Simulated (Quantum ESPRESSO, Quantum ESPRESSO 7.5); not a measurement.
# 2H-MoSe2, 1 layer: a series in biaxial strain

Aim: how the results for 2H-MoSe2, 1 layer change with biaxial strain.

Method: plane-wave DFT, PBE, GBRV ultrasoft pseudopotentials, in Quantum ESPRESSO 7.5.

Most raw output is cut from this account.

### Step 1. Set-up

The cell holds 3 atoms: 2 Se and 1 Mo. Cell: a = 3.320 Å, b = 3.320 Å, c = 18.531 Å, α = 90.0°, β = 90.0°, γ = 120.0°. It derives from MoSe2. Vacuum lies along c.

Structure file:

```cif
data_structure
_symmetry_space_group_name_H-M 'P 1'
_symmetry_Int_Tables_number 1
_cell_length_a 3.3200
_cell_length_b 3.3200
_cell_length_c 18.5311
_cell_angle_alpha 90.000
_cell_angle_beta 90.000
_cell_angle_gamma 120.000
_cell_volume 176.89
loop_
_atom_site_label
_atom_site_type_symbol
_atom_site_fract_x
_atom_site_fract_y
_atom_site_fract_z
_atom_site_occupancy
Se1 Se 0.33333 0.66667 0.40473 1
Mo2 Mo 0.00000 0.00000 0.50000 1
Se3 Se 0.33333 0.66667 0.59527 1
```

Set-up: Cell and atoms are first relaxed; each strained cell is then held and the atoms relax in it. A periodic run with 15 Å of vacuum in the starting cell gives the vacuum levels, and bands follow along a path. The bands are repeated with spin-orbit coupling and fully relativistic files.

Members -2, -1, 0, 1 and 2 took the same steps and show in the table alone.

### Step 2. Relaxing cell and ions of the reference

What the set-up leaves free in this member is relaxed.

Contents of ref.relax.in:

```
&control
  prefix = 'ref.relax'
  outdir = './out'
  pseudo_dir = './pseudo'
  nstep = 80
  forc_conv_thr = 0.0004
  calculation = 'vc-relax'
  etot_conv_thr = 1e-06
/
&system
  ibrav = 0
  nat = 3
  ntyp = 2
  ecutwfc = 50
  ecutrho = 250
  occupations = 'smearing'
  smearing = 'fd'
  degauss = 0.004
/
&electrons
  conv_thr = 1e-09
  mixing_beta = 0.4
  electron_maxstep = 120
  mixing_mode = 'plain'
/
&ions
/
&cell
  cell_dofree = '2Dxy'
  press_conv_thr = 0.3
/
ATOMIC_SPECIES
  Se  78.9710  se_pbe_v1.uspp.F.UPF
  Mo  95.9500  mo_pbe_v1.uspp.F.UPF
CELL_PARAMETERS angstrom
  3.32000000000000 0.00000000000000 0.00000000000000
  -1.66000000000000 2.87520434056434 0.00000000000000
  0.00000000000000 0.00000000000000 18.53106367355032
ATOMIC_POSITIONS crystal
  Se  0.333333333300 0.666666666700 0.404725823197
  Mo  0.000000000000 0.000000000000 0.500000000000
  Se  0.333333333300 0.666666666700 0.595274176803
K_POINTS automatic
  12 12 1 0 0 0
```

Run with:

```bash
$ OMP_NUM_THREADS=1 mpirun -n 4 pw.x -nk 4 -in ref.relax.in > ref.relax.out
```

Run time: 2.7 min. Hardware: 4 MPI ranks of Arm Neoverse V1, shared host; peak memory 0.61 GiB; 11 min of CPU time.

Step by step:

| step | energy less that of the first step (eV) | largest force (eV/Å) | volume (Å³) |
| --- | --- | --- | --- |
| 1 | 0.0000 | 1.3657 | 176.89 |
| 2 | -0.0721 | 0.9730 | 176.03 |
| 3 | -0.1207 | 0.5029 | 175.23 |
| 4 | -0.1361 | 0.0172 | 174.67 |
| 5 | -0.1368 | 0.0209 | 174.94 |
| 6 | -0.1373 | 0.0333 | 175.23 |
| 7 | -0.1381 | 0.0350 | 175.67 |
| 8 | -0.1387 | 0.0227 | 176.34 |
| 9 | -0.1388 | 0.0061 | 176.72 |
| 10 | -0.1388 | 0.0021 | 176.71 |
| 11 | -0.1388 | 0.0021 | 176.71 |

| cell as run | before | after | change |
| --- | --- | --- | --- |
| a (Å) | 3.320 | 3.318 | -0.1 % |
| b (Å) | 3.320 | 3.318 | -0.1 % |

The atoms that moved most (Å, along periodic axes as changes of fractional coordinates times the final cell, across vacuum about the mean position):

| atom | dx | dy | dz | length |
| --- | --- | --- | --- | --- |
| Se1 | 0.000 | 0.000 | 0.096 | 0.096 |
| Se3 | 0.000 | 0.000 | -0.096 | 0.096 |

The relaxed structure:

```xyz
3
Lattice="3.3183 0.0000 0.0000 -1.6592 2.8738 0.0000 0.0000 0.0000 18.5311" Properties=species:S:1:pos:R:3
Se    0.0000    1.9158    7.5964
Mo    0.0000    0.0000    9.2655
Se    0.0000    1.9158   10.9346
```

 The last row is no step: it is a fresh SCF in the final cell with a new plane-wave basis, +0 meV from the row before.

Read from the output:

```
free energy  : -3084.3490 eV
Fermi energy : 0.7321 eV
```

### Step 3. Relaxation with pw.x, -4 %

Contents of m0.relax.in:

```
&control
  prefix = 'm0.relax'
  outdir = './out'
  pseudo_dir = './pseudo'
  nstep = 40
  forc_conv_thr = 0.0003
  calculation = 'relax'
  tstress = .true.
/
&system
  ibrav = 0
  nat = 3
  ntyp = 2
  ecutwfc = 50
  ecutrho = 250
  occupations = 'smearing'
  smearing = 'fd'
  degauss = 0.002
/
&electrons
  conv_thr = 1e-09
  mixing_beta = 0.4
  electron_maxstep = 120
  mixing_mode = 'plain'
/
&ions
/
ATOMIC_SPECIES
  Se  78.9710  se_pbe_v1.uspp.F.UPF
  Mo  95.9500  mo_pbe_v1.uspp.F.UPF
CELL_PARAMETERS angstrom
  3.18560168544000 0.00000000000000 0.00000000000000
  -1.59280084224000 2.75881198560000 0.00000000000000
  0.00000000000000 0.00000000000000 18.53106367400000
ATOMIC_POSITIONS crystal
  Se  0.333333333300 0.666666666700 0.409929384600
  Mo  0.000000000000 0.000000000000 0.500000000000
  Se  0.333333333300 0.666666666700 0.590070615400
K_POINTS automatic
  12 12 1 0 0 0
```

Run with:

```bash
$ OMP_NUM_THREADS=1 mpirun -n 4 pw.x -nk 4 -in m0.relax.in > m0.relax.out
```

Wall time 68 s (4 MPI ranks); peak memory 0.57 GiB.

Step by step:

| step | energy less that of the first step (eV) | largest force (eV/Å) |
| --- | --- | --- |
| 1 | 0.0000 | 0.8554 |
| 2 | -0.0244 | 0.5336 |
| 3 | -0.0385 | 0.1967 |
| 4 | -0.0408 | 0.0081 |
| 5 | -0.0408 | 0.0002 |

The atoms that moved most (Å):

| atom | dx | dy | dz | length |
| --- | --- | --- | --- | --- |
| Se1 | 0.000 | 0.000 | -0.049 | 0.049 |
| Se3 | 0.000 | 0.000 | 0.049 | 0.049 |

The relaxed structure:

```xyz
3
Lattice="3.1856 0.0000 0.0000 -1.5928 2.7588 0.0000 0.0000 0.0000 18.5311" Properties=species:S:1:pos:R:3
Se    0.0000    1.8392    7.5477
Mo    0.0000    0.0000    9.2655
Se    0.0000    1.8392   10.9834
```

The relaxation lowers the energy by 14 meV an atom.

Numbers from this step:

- free energy: -3084.2092 eV
- Fermi energy: 1.228 eV

### Step 4. Ground state, -4 %

The self-consistent run of this member.

Contents of m0.scf.in:

```
&control
  prefix = 'm0.scf'
  outdir = './out'
  pseudo_dir = './pseudo'
  calculation = 'scf'
  tprnfor = .true.
/
&system
  ibrav = 0
  nat = 3
  ntyp = 2
  ecutwfc = 40
  ecutrho = 200
  occupations = 'smearing'
  smearing = 'fd'
  degauss = 0.002
  nbnd = 17
/
&electrons
  conv_thr = 1e-09
  mixing_beta = 0.4
  electron_maxstep = 120
  mixing_mode = 'plain'
/
ATOMIC_SPECIES
  Se  78.9710  se_pbe_v1.uspp.F.UPF
  Mo  95.9500  mo_pbe_v1.uspp.F.UPF
CELL_PARAMETERS angstrom
  3.18560168544000 0.00000000000000 0.00000000000000
  -1.59280084224000 2.75881198560000 0.00000000000000
  0.00000000000000 0.00000000000000 18.53106367400000
ATOMIC_POSITIONS crystal
  Se  0.333333333300 0.666666666700 0.407298071600
  Mo  0.000000000000 0.000000000000 0.500000000000
  Se  0.333333333300 0.666666666700 0.592701928400
K_POINTS automatic
  12 12 1 0 0 0
```

Run with:

```bash
$ OMP_NUM_THREADS=1 mpirun -n 4 pw.x -nk 4 -in m0.scf.in > m0.scf.out
```

The job ended after 11 s (4 MPI ranks; peak memory 0.35 GiB; 44 s of CPU time).

This step gave:

* free energy: -3084.1946 eV
* Fermi energy: 1.229 eV
* valence top, on the run's zero: 0.5857 eV
* conduction bottom, on the run's zero: 1.984 eV
* gap by band count: 1.398 eV

### Step 5. Potential by pp.x, -4 %

plot_num = 11 writes the bare and Hartree potential, from which vacuum levels or, in a crystal, the mean potential are read.

Contents of m0.pot.in:

```
&inputpp
  prefix = 'm0.scf'
  outdir = './out'
  filplot = 'm0.pot.dat'
  plot_num = 11
/
```

Run with:

```bash
$ OMP_NUM_THREADS=1 mpirun -n 4 pp.x -in m0.pot.in > m0.pot.out
```

The job ended after 0.92 s (4 MPI ranks; peak memory 0.09 GiB).

Numbers from this step:

* slope of the potential above: 8.91e-5 eV/Å
* upper vacuum line continued to the top atoms, over the valence top: 5.144 eV
* slope of the potential below: -7.46e-5 eV/Å
* lower vacuum line continued to the bottom atoms, over the valence top: 5.144 eV
* vacuum level at the upper face over the valence top of the mesh: 5.145 eV
* vacuum level at the lower face over the valence top of the mesh: 5.145 eV

Electrostatic potential energy of an electron; zero at the highest filled level of the SCF mesh. Table of potential energy, planar mean by z:

| z (Å) | potential energy, planar mean (eV) |
| --- | --- |
| 0.0 | 5.14 |
| 0.5 | 5.14 |
| 1.0 | 5.14 |
| 1.5 | 5.14 |
| 2.0 | 5.14 |
| 2.5 | 5.14 |
| 3.0 | 5.14 |
| 3.5 | 5.14 |
| 4.0 | 5.14 |
| 4.5 | 5.14 |
| 5.0 | 5.11 |
| 5.5 | 5.02 |
| 6.0 | 4.58 |
| 6.5 | 2.62 |
| 7.0 | -5.96 |
| 7.5 | -17.4 |
| 8.0 | -10.2 |
| 8.5 | -6.09 |
| 9.0 | -21.9 |
| 9.5 | -23.0 |
| 10.0 | -6.61 |
| 10.5 | -9.51 |
| 11.0 | -17.6 |
| 11.5 | -6.88 |
| 12.0 | 2.35 |
| 12.5 | 4.53 |
| 13.0 | 5.00 |
| 13.5 | 5.11 |
| 14.0 | 5.14 |
| 14.5 | 5.14 |
| 15.0 | 5.14 |
| 15.5 | 5.14 |
| 16.0 | 5.14 |
| 16.5 | 5.14 |
| 17.0 | 5.14 |
| 17.5 | 5.14 |
| 18.0 | 5.14 |

### Step 6. Bands along a path, -4 %

Bands along a path place the edges.

m0.bands.in is the input of step 4 with these lines changed:

```diff
@@ -1,7 +1,6 @@
 &control
-  prefix = 'm0.scf'
+  prefix = 'm0.bands'
   outdir = './out'
   pseudo_dir = './pseudo'
-  calculation = 'scf'
-  tprnfor = .true.
+  calculation = 'bands'
 /
@@ -16,6 +15,6 @@
   degauss = 0.002
-  nbnd = 17
+  nbnd = 19
 /
 &electrons
-  conv_thr = 1e-09
+  conv_thr = 1e-07
   mixing_beta = 0.4
@@ -35,3 +34,7 @@
   Se  0.333333333300 0.666666666700 0.592701928400
-K_POINTS automatic
-  12 12 1 0 0 0
+K_POINTS crystal_b
+4
+  0.0000000000 0.0000000000 0.0000000000 12
+  0.5000000000 0.0000000000 0.0000000000 12
+  0.3333333333 0.3333333333 0.0000000000 12
+  0.0000000000 0.0000000000 0.0000000000 1
```

Run with:

```bash
$ cp -r out/m0.scf.save out/m0.bands.save
$ cp out/m0.scf.xml out/m0.bands.xml
$ OMP_NUM_THREADS=1 mpirun -n 4 pw.x -nk 4 -in m0.bands.in > m0.bands.out
```

Wall time 20 s (4 MPI ranks); peak memory 0.29 GiB.

Read from the output:

* valence top, on the run's zero: 0.5858 eV

Band numbers count within the set of bands kept for display. Electronic bands along the path, in eV, zero at the highest filled level of the SCF mesh; v1 is the highest filled band, c1 the lowest empty one:

| point | v4 | v3 | v2 | v1 | c1 | c2 | c3 | c4 |
| --- | --- | --- | --- | --- | --- | --- | --- | --- |
| Γ | -1.89 | -0.84 | -0.84 | -0.76 | 3.19 | 3.19 | 3.35 | 3.35 |
| halfway | -1.90 | -1.60 | -1.05 | -1.04 | 1.64 | 2.43 | 2.66 | 3.89 |
| M | -2.64 | -2.28 | -0.84 | -0.33 | 2.29 | 2.50 | 3.58 | 4.14 |
| halfway | -3.12 | -2.33 | -2.23 | -0.21 | 2.14 | 2.88 | 2.93 | 4.19 |
| K | -3.41 | -3.27 | -2.43 | 0.00 | 1.89 | 2.28 | 3.24 | 4.76 |
| halfway | -3.05 | -1.68 | -1.11 | -0.69 | 1.40 | 2.38 | 2.41 | 3.98 |
| Γ | -1.89 | -0.84 | -0.84 | -0.76 | 3.19 | 3.19 | 3.35 | 3.35 |

Along this path the valence top lies at K and the conduction bottom between K and Γ.

### Step 7. Ground state, -4 %

Level of this step: plane-wave DFT, PBE, PseudoDojo fully relativistic norm-conserving pseudopotentials (Quantum ESPRESSO 7.5).

m0.soc.in is the input of step 4 with these lines changed:

```diff
@@ -1,3 +1,3 @@
 &control
-  prefix = 'm0.scf'
+  prefix = 'm0.soc'
   outdir = './out'
@@ -11,4 +11,4 @@
   ntyp = 2
-  ecutwfc = 40
-  ecutrho = 200
+  ecutwfc = 78
+  ecutrho = 312
   occupations = 'smearing'
@@ -16,6 +16,8 @@
   degauss = 0.002
-  nbnd = 17
+  noncolin = .true.
+  lspinorb = .true.
+  nbnd = 52
 /
 &electrons
-  conv_thr = 1e-09
+  conv_thr = 1e-07
   mixing_beta = 0.4
@@ -25,4 +27,4 @@
 ATOMIC_SPECIES
-  Se  78.9710  se_pbe_v1.uspp.F.UPF
-  Mo  95.9500  mo_pbe_v1.uspp.F.UPF
+  Se  78.9710  Se.dojo-fr-pbe-0.4-standard.upf
+  Mo  95.9500  Mo.dojo-fr-pbe-0.4-standard.upf
 CELL_PARAMETERS angstrom
@@ -36,2 +38,2 @@
 K_POINTS automatic
-  12 12 1 0 0 0
+  6 6 1 0 0 0
```

Run with:

```bash
$ OMP_NUM_THREADS=1 mpirun -n 4 pw.x -nk 2 -in m0.soc.in > m0.soc.out
```

Wall time 56 s (4 MPI ranks); peak memory 0.83 GiB.

Numbers from this step:

- free energy: -8510.9190 eV
- Fermi energy: 2.136 eV
- valence top, on the run's zero: 1.537 eV
- conduction bottom, on the run's zero: 2.848 eV
- gap by band count: 1.311 eV

### Step 8. Band structure, -4 %

Contents of m0.soc.bands.in:

```
&control
  prefix = 'm0.soc.bands'
  outdir = './out'
  pseudo_dir = './pseudo'
  calculation = 'bands'
/
&system
  ibrav = 0
  nat = 3
  ntyp = 2
  ecutwfc = 78
  ecutrho = 312
  occupations = 'smearing'
  smearing = 'fd'
  degauss = 0.002
  noncolin = .true.
  lspinorb = .true.
  nbnd = 52
/
&electrons
  conv_thr = 1e-07
  mixing_beta = 0.4
  electron_maxstep = 120
  mixing_mode = 'plain'
/
ATOMIC_SPECIES
  Se  78.9710  Se.dojo-fr-pbe-0.4-standard.upf
  Mo  95.9500  Mo.dojo-fr-pbe-0.4-standard.upf
CELL_PARAMETERS angstrom
  3.18560168544000 0.00000000000000 0.00000000000000
  -1.59280084224000 2.75881198560000 0.00000000000000
  0.00000000000000 0.00000000000000 18.53106367400000
ATOMIC_POSITIONS crystal
  Se  0.333333333300 0.666666666700 0.407298071600
  Mo  0.000000000000 0.000000000000 0.500000000000
  Se  0.333333333300 0.666666666700 0.592701928400
K_POINTS crystal_b
4
  0.0000000000 0.0000000000 0.0000000000 10
  0.5000000000 0.0000000000 0.0000000000 10
  0.3333333333 0.3333333333 0.0000000000 10
  0.0000000000 0.0000000000 0.0000000000 1
```

Run with:

```bash
$ cp -r out/m0.soc.save out/m0.soc.bands.save
$ cp out/m0.soc.xml out/m0.soc.bands.xml
$ OMP_NUM_THREADS=1 mpirun -n 4 pw.x -nk 4 -in m0.soc.bands.in > m0.soc.bands.out
```

Run time: 2.4 min. Hardware: 4 MPI ranks; peak memory 0.89 GiB.

Numbers from this step:

| Item | Value |
| --- | --- |
| valence top, on the run's zero | 1.535 eV |
| conduction bottom, on the run's zero | 2.846 eV |

Band numbers count within the set of bands kept for display. Electronic bands along the path, in eV, zero at the highest filled level of the SCF mesh; v1 is the highest filled band, c1 the lowest empty one:

| point | v4 | v3 | v2 | v1 | c1 | c2 | c3 | c4 |
| --- | --- | --- | --- | --- | --- | --- | --- | --- |
| Γ | -0.84 | -0.84 | -0.78 | -0.78 | 2.95 | 2.95 | 3.13 | 3.13 |
| halfway | -1.18 | -1.18 | -1.07 | -1.07 | 1.56 | 1.56 | 2.33 | 2.33 |
| M | -0.93 | -0.93 | -0.41 | -0.41 | 2.19 | 2.19 | 2.42 | 2.42 |
| halfway | -2.26 | -2.26 | -0.38 | -0.23 | 2.04 | 2.05 | 2.72 | 2.79 |
| K | -2.53 | -2.50 | -0.18 | 0.00 | 1.78 | 1.80 | 2.19 | 2.21 |
| halfway | -1.30 | -1.12 | -0.82 | -0.71 | 1.31 | 1.31 | 2.27 | 2.28 |
| Γ | -0.84 | -0.84 | -0.78 | -0.78 | 2.95 | 2.95 | 3.13 | 3.13 |

Along this path the valence top lies at K and the conduction bottom between K and Γ.

### Step 9. Relaxation with pw.x, -3 %

Level of this step: plane-wave DFT, PBE, GBRV ultrasoft pseudopotentials (Quantum ESPRESSO 7.5).

Contents of m1.relax.in:

```
&control
  prefix = 'm1.relax'
  outdir = './out'
  pseudo_dir = './pseudo'
  nstep = 40
  forc_conv_thr = 0.0003
  calculation = 'relax'
  tstress = .true.
/
&system
  ibrav = 0
  nat = 3
  ntyp = 2
  ecutwfc = 50
  ecutrho = 250
  occupations = 'smearing'
  smearing = 'fd'
  degauss = 0.002
/
&electrons
  conv_thr = 1e-09
  mixing_beta = 0.4
  electron_maxstep = 120
  mixing_mode = 'plain'
/
&ions
/
ATOMIC_SPECIES
  Se  78.9710  se_pbe_v1.uspp.F.UPF
  Mo  95.9500  mo_pbe_v1.uspp.F.UPF
CELL_PARAMETERS angstrom
  3.21878503633000 0.00000000000000 0.00000000000000
  -1.60939251768000 2.78754961045000 0.00000000000000
  0.00000000000000 0.00000000000000 18.53106367400000
ATOMIC_POSITIONS crystal
  Se  0.333333333300 0.666666666700 0.409929384600
  Mo  0.000000000000 0.000000000000 0.500000000000
  Se  0.333333333300 0.666666666700 0.590070615400
K_POINTS automatic
  12 12 1 0 0 0
```

Run with:

```bash
$ OMP_NUM_THREADS=1 mpirun -n 4 pw.x -nk 4 -in m1.relax.in > m1.relax.out
```

Wall time 72 s (4 MPI ranks); peak memory 0.56 GiB; 4.8 min of CPU time.

Relaxation path:

| step | energy less that of the first step (eV) | largest force (eV/Å) |
| --- | --- | --- |
| 1 | 0.0000 | 0.6182 |
| 2 | -0.0128 | 0.3930 |
| 3 | -0.0205 | 0.1542 |
| 4 | -0.0219 | 0.0047 |
| 5 | -0.0219 | 0.0001 |

The atoms that moved most (Å):

| atom | dx | dy | dz | length |
| --- | --- | --- | --- | --- |
| Se1 | 0.000 | 0.000 | -0.036 | 0.036 |
| Se3 | 0.000 | 0.000 | 0.036 | 0.036 |

Final coordinates:

```xyz
3
Lattice="3.2188 0.0000 0.0000 -1.6094 2.7875 0.0000 0.0000 0.0000 18.5311" Properties=species:S:1:pos:R:3
Se    0.0000    1.8584    7.5604
Mo    0.0000    0.0000    9.2655
Se    0.0000    1.8584   10.9707
```

The relaxation lowers the energy by 7 meV an atom.

Read from the output:

```
free energy  : -3084.2721 eV
Fermi energy : 1.234 eV
```

### Step 10. Ground state, -3 %

Contents of m1.scf.in:

```
&control
  prefix = 'm1.scf'
  outdir = './out'
  pseudo_dir = './pseudo'
  calculation = 'scf'
  tprnfor = .true.
/
&system
  ibrav = 0
  nat = 3
  ntyp = 2
  ecutwfc = 40
  ecutrho = 200
  occupations = 'smearing'
  smearing = 'fd'
  degauss = 0.002
  nbnd = 17
/
&electrons
  conv_thr = 1e-09
  mixing_beta = 0.4
  electron_maxstep = 120
  mixing_mode = 'plain'
/
ATOMIC_SPECIES
  Se  78.9710  se_pbe_v1.uspp.F.UPF
  Mo  95.9500  mo_pbe_v1.uspp.F.UPF
CELL_PARAMETERS angstrom
  3.21878503633000 0.00000000000000 0.00000000000000
  -1.60939251768000 2.78754961045000 0.00000000000000
  0.00000000000000 0.00000000000000 18.53106367400000
ATOMIC_POSITIONS crystal
  Se  0.333333333300 0.666666666700 0.407984542800
  Mo  0.000000000000 0.000000000000 0.500000000000
  Se  0.333333333300 0.666666666700 0.592015457200
K_POINTS automatic
  12 12 1 0 0 0
```

Run with:

```bash
$ OMP_NUM_THREADS=1 mpirun -n 4 pw.x -nk 4 -in m1.scf.in > m1.scf.out
```

Wall time 11 s (4 MPI ranks); peak memory 0.42 GiB.

This step gave:

```
free energy                          : -3084.2575 eV
Fermi energy                         : 1.235 eV
valence top, on the run's zero       : 0.4406 eV
conduction bottom, on the run's zero : 1.899 eV
gap by band count                    : 1.458 eV
```

### Step 11. Self-consistent run, -3 %

Level of this step: plane-wave DFT, PBE, PseudoDojo fully relativistic norm-conserving pseudopotentials (Quantum ESPRESSO 7.5).

m1.soc.in is the input of step 10 with these lines changed:

```diff
@@ -1,3 +1,3 @@
 &control
-  prefix = 'm1.scf'
+  prefix = 'm1.soc'
   outdir = './out'
@@ -11,4 +11,4 @@
   ntyp = 2
-  ecutwfc = 40
-  ecutrho = 200
+  ecutwfc = 78
+  ecutrho = 312
   occupations = 'smearing'
@@ -16,6 +16,8 @@
   degauss = 0.002
-  nbnd = 17
+  noncolin = .true.
+  lspinorb = .true.
+  nbnd = 52
 /
 &electrons
-  conv_thr = 1e-09
+  conv_thr = 1e-07
   mixing_beta = 0.4
@@ -25,4 +27,4 @@
 ATOMIC_SPECIES
-  Se  78.9710  se_pbe_v1.uspp.F.UPF
-  Mo  95.9500  mo_pbe_v1.uspp.F.UPF
+  Se  78.9710  Se.dojo-fr-pbe-0.4-standard.upf
+  Mo  95.9500  Mo.dojo-fr-pbe-0.4-standard.upf
 CELL_PARAMETERS angstrom
@@ -36,2 +38,2 @@
 K_POINTS automatic
-  12 12 1 0 0 0
+  6 6 1 0 0 0
```

Run with:

```bash
$ OMP_NUM_THREADS=1 mpirun -n 4 pw.x -nk 2 -in m1.soc.in > m1.soc.out
```

Wall time 57 s (4 MPI ranks); peak memory 0.85 GiB.

Read from the output:

```
free energy                          : -8510.9841 eV
Fermi energy                         : 2.085 eV
valence top, on the run's zero       : 1.377 eV
conduction bottom, on the run's zero : 2.745 eV
gap by band count                    : 1.368 eV
```

### Step 12. Relaxation with pw.x, 3 %

Level of this step: plane-wave DFT, PBE, GBRV ultrasoft pseudopotentials (Quantum ESPRESSO 7.5).

Contents of m7.relax.in:

```
&control
  prefix = 'm7.relax'
  outdir = './out'
  pseudo_dir = './pseudo'
  nstep = 40
  forc_conv_thr = 0.0003
  calculation = 'relax'
  tstress = .true.
/
&system
  ibrav = 0
  nat = 3
  ntyp = 2
  ecutwfc = 50
  ecutrho = 250
  occupations = 'smearing'
  smearing = 'fd'
  degauss = 0.002
/
&electrons
  conv_thr = 1e-09
  mixing_beta = 0.4
  electron_maxstep = 120
  mixing_mode = 'plain'
/
&ions
/
ATOMIC_SPECIES
  Se  78.9710  se_pbe_v1.uspp.F.UPF
  Mo  95.9500  mo_pbe_v1.uspp.F.UPF
CELL_PARAMETERS angstrom
  3.41788514167000 0.00000000000000 0.00000000000000
  -1.70894257032000 2.95997535955000 0.00000000000000
  0.00000000000000 0.00000000000000 18.53106367400000
ATOMIC_POSITIONS crystal
  Se  0.333333333300 0.666666666700 0.409929384600
  Mo  0.000000000000 0.000000000000 0.500000000000
  Se  0.333333333300 0.666666666700 0.590070615400
K_POINTS automatic
  12 12 1 0 0 0
```

Run with:

```bash
$ OMP_NUM_THREADS=1 mpirun -n 4 pw.x -nk 4 -in m7.relax.in > m7.relax.out
```

Run time: 73 s. Hardware: 4 MPI ranks; peak memory 0.63 GiB.

The steps of the relaxation:

| step | energy less that of the first step (eV) | largest force (eV/Å) |
| --- | --- | --- |
| 1 | 0.0000 | 0.4990 |
| 2 | -0.0087 | 0.3489 |
| 3 | -0.0147 | 0.1789 |
| 4 | -0.0168 | 0.0058 |
| 5 | -0.0168 | 0.0001 |

The atoms that moved most (Å):

| atom | dx | dy | dz | length |
| --- | --- | --- | --- | --- |
| Se3 | 0.000 | 0.000 | -0.033 | 0.033 |
| Se1 | 0.000 | 0.000 | 0.033 | 0.033 |

The relaxed structure:

```
CELL_PARAMETERS angstrom
3.41789 0.00000 0.00000
-1.70894 2.95998 0.00000
0.00000 0.00000 18.53106
ATOMIC_POSITIONS crystal
Se 0.33333 0.66667 0.41171
Mo 0.00000 0.00000 0.50000
Se 0.33333 0.66667 0.58829
```

The relaxation lowers the energy by 6 meV an atom.

Read from the output:

```
free energy  : -3084.2816 eV
Fermi energy : 0.1839 eV
```

(Part 1 of 2 ends here.)

[Logs are printed without paths, hosts, clocks, repeated set-up lines and the standing remarks that a program may print on its own settings, such as how far it seeks lower states.]

[Hosts, paths, dates, database ids (printed as entryN), source tags and the programs' standing remarks are cut or masked in the printed files.]

[Maps of the electrostatic potential energy from the unnamed code leave out the sawtooth potential of an applied field or a dipole correction, so their vacuum need not be flat; planar profiles and work functions include it.]
